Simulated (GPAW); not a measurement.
Computed results, one entry a study.

### Sc2C(OH)2 MXene monolayer: simulated STM images

The cell holds 7 atoms: 2 H, 2 O, 2 Sc and 1 C. Cell: a = 3.269 Å, b = 3.269 Å, c = 20.961 Å, α = 90.0°, β = 90.0°, γ = 120.0°. Vacuum lies along c.

```xyz
7
Lattice="3.2693 0.0000 0.0000 -1.6346 2.8313 0.0000 0.0000 0.0000 20.9609" Properties=species:S:1:pos:R:3
H     0.0000    1.8875    7.0000
O     0.0000    1.8875    7.9694
Sc    1.6346    0.9438    9.2127
C     0.0000    0.0000   10.4805
Sc    0.0000    1.8875   11.7483
O     1.6346    0.9438   12.9915
H     1.6346    0.9438   13.9609
```

| Item | Value |
| --- | --- |
| method | GPAW, PAW setups; slab in vacuum (and 1 further level or step) |
| program | GPAW 26.7.0 |
| settings of one run | mode pw, cutoff 500 eV, PBE, k mesh (12, 12), fermi-dirac smearing, smearing width 0.05 eV, nbands 160, dipole on, probe 4.8 Å, height 4 Å, vac 7 Å, STM (-0.5, 0.5) V |
| cost | 3 runs, 24 min in all on 1 thread of Intel Xeon Platinum 8259CL at 2.50GHz (Skylake/Cascade Lake), shared host (the runs of this entry) |
| notes | The images are of Tersoff-Hamann type: an s-wave tip, no tip-sample forces, heights closer than in a microscope. The layer’s cell and atoms come from the relaxation; spin-orbit coupling and temperature are left out. |
| work function, both faces | 1.30 eV |
| dipole along the normal | 2.4e-4 e Å |
| corrugation at -0.5 V | 0.196 Å as printed, 0.0074 Å or less without short-wave noise |
| corrugation at 0.5 V | 0.0176 Å |

At -0.5 V GPAW's map carries short-wave noise, which can't be real at this height: without waves under 1.5 Å it spans 0.0074 Å against 0.20 Å printed. The reading below uses the filtered value, which may still be too high. In GPAW's constant-current maps the tip height varies by under 0.05 Å at every bias shown (0.018 Å at most), which is near the numerical ripple of the maps: an s-wave tip would see an almost flat surface. Negative sample bias images filled states, positive bias empty ones.

[Logs are printed without paths, hosts, clocks, repeated set-up lines and the standing remarks that a program may print on its own settings, such as how far it seeks lower states.]

[Hosts, paths, dates, database ids (printed as entryN), source tags and the programs' standing remarks are cut or masked in the printed files.]
